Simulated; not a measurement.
Records of electronic-structure calculations.

### I(V) of Zn(0001) / 5.0 Å / 1 layer Tc(0001) / 4.5 Å / Zn(0001)

The cell holds 21 atoms: 20 Zn and 1 Tc. Cell: a = 2.665 Å, b = 2.665 Å, c = 68.020 Å, α = 90.0°, β = 90.0°, γ = 120.0°. It derives from Zn and Tc. Regions: left lead, 10 atoms (10 Zn); right lead, 10 atoms (10 Zn); film, 1 atom (1 Tc). Vacuum lies along c.

* method: plane-wave DFT, PBE, PAW files; density and current solved under bias between two reservoirs (Landauer), atoms on ideal sites; PAW set dft+soft_1
* program: unnamed code
* settings of one run: cutoff 500 eV, 8×8×1 k-mesh, Fermi-Dirac occupations, smearing width 0.1 eV, lead face Zn(0001), film Tc(0001), film layers 1, gap left 5 Å, gap right 4.5 Å, PAW set dft+soft 1
* cost: 2 runs, 30 min in all on 4 threads of Arm Neoverse N1, shared host (the runs of this entry)
* notes: The program’s warnings: xc potential rough in thin density. On every other k-point the current without the probe differs by up to 47 % (at 0.5 V), so the mesh isn’t converged.
* conductance at 0 V, with the probe: 4.2e13 S/m²
* current density at 0.5 V, with the probe: 2.08e13 A/m²
* voltage drop at 0.5 V, with the probe: 0.485 V

With the voltage probe the junction passes 2.1e13 A/m² at 0.5 V and has a conductance of 4.2e13 S/m² at 0 V. With 0.034 G0 per surface cell the junction is in the tunnelling regime.

[Hosts, paths, dates, database ids (printed as entryN), source tags and the programs' standing remarks are cut or masked in the printed files.]
